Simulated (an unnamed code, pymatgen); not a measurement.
**Powder patterns of Na3Sc with pymatgen**

Aim: the powder lines of Na3Sc, from the structure by a short script. The structure is made up (other elements in a known structure type) and was relaxed with DFT (PBE) in that symmetry; it need not be stable.

Library: pymatgen 2026.9.24; kinematic powder X-ray diffraction, neutral independent atoms without anomalous dispersion, Lorentz-polarisation factor of an unpolarised beam without monochromator. For the neutron runs: kinematic powder neutron diffraction, constant wavelength, bound coherent scattering lengths of natural elements, Lorentz factor 1/(sin² θ cos θ), nuclear scattering alone.

## Run 1: Mo Kα (mean) X-rays, λ = 0.71073 Å

Contents of sample.cif:

```cif
data_sample
_cell_length_a 7.14253
_cell_length_b 7.14253
_cell_length_c 5.78623
_cell_angle_alpha 90.0000
_cell_angle_beta 90.0000
_cell_angle_gamma 120.0000
_space_group_name_H-M_alt 'P6_3/mmc'
_space_group_IT_number 194
loop_
_space_group_symop_operation_xyz
  'x,y,z'
  '-x,-y,-z'
  'x-y,x,z+1/2'
  '-x+y,-x,-z+1/2'
  '-y,x-y,z'
  'y,-x+y,-z'
  '-x,-y,z+1/2'
  'x,y,-z+1/2'
  '-x+y,-x,z'
  'x-y,x,-z'
  'y,-x+y,z+1/2'
  '-y,x-y,-z+1/2'
  '-y,-x,-z+1/2'
  'y,x,z+1/2'
  '-x,-x+y,-z'
  'x,x-y,z'
  '-x+y,y,-z+1/2'
  'x-y,-y,z+1/2'
  'y,x,-z'
  '-y,-x,z'
  'x,x-y,-z+1/2'
  '-x,-x+y,z+1/2'
  'x-y,-y,-z'
  '-x+y,y,z'
loop_
_atom_site_label
_atom_site_type_symbol
_atom_site_fract_x
_atom_site_fract_y
_atom_site_fract_z
_atom_site_occupancy
  Sc1 Sc 0.333333 0.666667 0.750000 1
  Na1 Na 0.83068 0.66136 0.750000 1
```

Contents of run.py:

```python
from pymatgen.analysis.diffraction.xrd import XRDCalculator
from pymatgen.core import Structure

s = Structure.from_file("sample.cif")
print(s.composition.formula, "|", len(s), "sites | density %.3f g/cm^3" % s.density)
calc = XRDCalculator(wavelength="MoKa")
pat = calc.get_pattern(s, two_theta_range=(0, 30))
print("2theta      d       I   hkl x multiplicity")
for tt, d, i, hkls in zip(pat.x, pat.d_hkls, pat.y, pat.hkls):
    if i >= 0.5:
        print("%7.3f %7.4f %7.2f  " % (tt, d, i) + " ".join("(" + " ".join(map(str, h["hkl"])) + ")x%d" % h["multiplicity"] for h in hkls))
```

```console
$ python run.py
```

```text
Na6 Sc2 | 8 sites | density 1.480 g/cm^3
2theta      d       I   hkl x multiplicity
  6.587  6.1856    5.28  (1 0 -1 0)x6
  9.648  4.2256    8.81  (1 0 -1 1)x12
 11.422  3.5713    4.15  (2 -1 -1 0)x6
 13.196  3.0928   23.24  (2 0 -2 0)x6
 14.111  2.8931   26.05  (0 0 0 2)x2
 14.972  2.7276  100.00  (2 0 -2 1)x12
 15.587  2.6206    1.13  (1 0 -1 2)x12
 18.191  2.2480    2.21  (2 -1 -1 2)x12
 18.871  2.1677    3.54  (3 -1 -2 1)x24
 19.366  2.1128   16.13  (2 0 -2 2)x12
 19.849  2.0619    0.83  (3 0 -3 0)x6
 22.255  1.8413    0.80  (1 0 -1 3)x12
 22.959  1.7856   19.13  (4 -2 -2 0)x6
 24.437  1.6791    0.87  (3 0 -3 2)x12
 24.955  1.6448    1.14  (4 -1 -3 1)x24
 25.082  1.6366   21.64  (2 0 -2 3)x12
 26.571  1.5464    2.96  (4 0 -4 0)x6
 27.050  1.5195   22.34  (4 -2 -2 2)x12
 27.521  1.4940   15.77  (4 0 -4 1)x12
 27.638  1.4878    1.07  (3 -1 -2 3)x24
 28.442  1.4466    3.14  (0 0 0 4)x2
```

Time and hardware: 1.2 s on 4 threads of Intel(R) Xeon(R) Platinum 8488C (Sapphire Rapids), on a shared host, peak memory 0.18 GiB.

21 lines are printed; the strongest is 201 at 14.97° (d = 2.728 Å).

## Run 2: neutrons of λ = 1.594 Å

File POSCAR:

```
sample
1.0
    7.1425291600     0.0000000000     0.0000000000
   -3.5712645800     6.1856117000     0.0000000000
    0.0000000000     0.0000000000     5.7862273200
Sc Na
2 6
Direct
0.33333333 0.66666667 0.75000000
0.66666667 0.33333333 0.25000000
0.83068000 0.66136000 0.75000000
0.33864000 0.16932000 0.75000000
0.83068000 0.16932000 0.75000000
0.16932000 0.83068000 0.25000000
0.66136000 0.83068000 0.25000000
0.16932000 0.33864000 0.25000000
```

run.py:

```python
from pymatgen.analysis.diffraction.neutron import NDCalculator
from pymatgen.core import Structure

s = Structure.from_file("POSCAR")
print(s.composition.formula, "|", len(s), "sites | density %.3f g/cm^3" % s.density)
calc = NDCalculator(wavelength=1.594)
pat = calc.get_pattern(s, two_theta_range=(10, 75))
print("2theta      d       I   hkl x multiplicity")
for tt, d, i, hkls in zip(pat.x, pat.d_hkls, pat.y, pat.hkls):
    if i >= 0.5:
        print("%7.3f %7.4f %7.2f  " % (tt, d, i) + " ".join("(" + " ".join(map(str, h["hkl"])) + ")x%d" % h["multiplicity"] for h in hkls))
```

```console
$ python run.py
```

```text
Na6 Sc2 | 8 sites | density 1.480 g/cm^3
2theta      d       I   hkl x multiplicity
 14.806  6.1856   12.69  (1 0 -1 0)x6
 21.743  4.2256   31.60  (1 0 -1 1)x12
 25.791  3.5713   15.70  (2 -1 -1 0)x6
 29.867  3.0928   21.21  (2 0 -2 0)x6
 31.981  2.8931   24.90  (0 0 0 2)x2
 33.979  2.7276  100.00  (2 0 -2 1)x12
 35.411  2.6206    4.74  (1 0 -1 2)x12
 39.863  2.3379    2.84  (3 -1 -2 0)x12
 41.530  2.2480   12.97  (2 -1 -1 2)x12
 43.144  2.1677   19.36  (3 -1 -2 1)x24
 44.323  2.1128   20.65  (2 0 -2 2)x12
 45.479  2.0619    5.51  (3 0 -3 0)x6
 51.296  1.8413    6.54  (1 0 -1 3)x12
 51.990  1.8184    3.60  (3 -1 -2 2)x24
 53.018  1.7856   30.47  (4 -2 -2 0)x6
 55.364  1.7156    2.20  (4 -1 -3 0)x12
 56.675  1.6791    7.65  (3 0 -3 2)x12
 57.967  1.6448   10.84  (4 -1 -3 1)x24
 58.286  1.6366   39.42  (2 0 -2 3)x12
 62.047  1.5464    5.96  (4 0 -4 0)x6
 63.270  1.5195   46.38  (4 -2 -2 2)x12
 64.482  1.4940   33.82  (4 0 -4 1)x12
 64.782  1.4878   10.04  (3 -1 -2 3)x24
 65.381  1.4756    3.43  (4 -1 -3 2)x24
 66.866  1.4466    7.17  (0 0 0 4)x2
 68.338  1.4191    2.07  (5 -2 -3 0)x12
 68.920  1.4086    1.58  (1 0 -1 4)x12
 70.659  1.3782    7.31  (5 -2 -3 1)x24
 71.520  1.3638    9.79  (4 0 -4 2)x12
 72.378  1.3498    5.44  (5 -1 -4 0)x12
 72.946  1.3407    5.36  (2 -1 -1 4)x12
 74.926  1.3103    9.27  (2 0 -2 4)x12
```

Time and hardware: 1.3 s on 4 threads of Intel(R) Xeon(R) Platinum 8488C (Sapphire Rapids), with other jobs on the host, peak memory 0.18 GiB.

32 lines are printed; the strongest is 201 at 33.98° (d = 2.728 Å).

## Run 3: Cr Kα (mean) X-rays, λ = 2.291 Å

Contents of run.py:

```python
from pymatgen.analysis.diffraction.xrd import XRDCalculator
from pymatgen.core import Structure

s = Structure.from_file("sample.cif")
print(s.composition.formula, "|", len(s), "sites | density %.3f g/cm^3" % s.density)
calc = XRDCalculator(wavelength="CrKa", debye_waller_factors={"Sc": 0.85, "Na": 1.12})
pat = calc.get_pattern(s, two_theta_range=(5, 80))
print("2theta      d       I   hkl x multiplicity")
for tt, d, i, hkls in zip(pat.x, pat.d_hkls, pat.y, pat.hkls):
    if i >= 1:
        print("%7.3f %7.4f %7.2f  " % (tt, d, i) + " ".join("(" + " ".join(map(str, h["hkl"])) + ")x%d" % h["multiplicity"] for h in hkls))
```

```console
$ python run.py
```

```text
Na6 Sc2 | 8 sites | density 1.480 g/cm^3
2theta      d       I   hkl x multiplicity
 21.344  6.1856    6.68  (1 0 -1 0)x6
 31.458  4.2256   10.52  (1 0 -1 1)x12
 37.417  3.5713    4.75  (2 -1 -1 0)x6
 43.478  3.0928   24.67  (2 0 -2 0)x6
 46.649  2.8931   26.83  (0 0 0 2)x2
 49.665  2.7276  100.00  (2 0 -2 1)x12
 51.839  2.6206    1.14  (1 0 -1 2)x12
 61.269  2.2480    2.08  (2 -1 -1 2)x12
 63.801  2.1677    3.26  (3 -1 -2 1)x24
 65.663  2.1128   13.96  (2 0 -2 2)x12
 79.809  1.7856   15.53  (4 -2 -2 0)x6
```

It took 1.2 s on 4 threads of Intel(R) Xeon(R) Platinum 8488C (Sapphire Rapids), on a shared host, peak memory 0.18 GiB.

11 lines are printed; the strongest is 201 at 49.66° (d = 2.728 Å).

**Reading.** The cell of run 1 is hexagonal, P6_3/mmc. In the true structure no condition holds for general hkl: the lattice is primitive. Further conditions: hhl: l=2n (conditions on zones mark glide planes, those on rows screw axes). Absences alone leave P31c, P-31c, P6_3mc, P-62c and P6_3/mmc; intensities must choose among them. pymatgen writes hexagonal indices with four numbers and prints one member of each family of equal d, which need not be the member that the centring allows; its multiplicities count absent members too.

[Logs are printed without paths, hosts, clocks, repeated set-up lines and the standing remarks that a program may print on its own settings, such as how far it seeks lower states.]

[A formula made up here can match a known compound.]
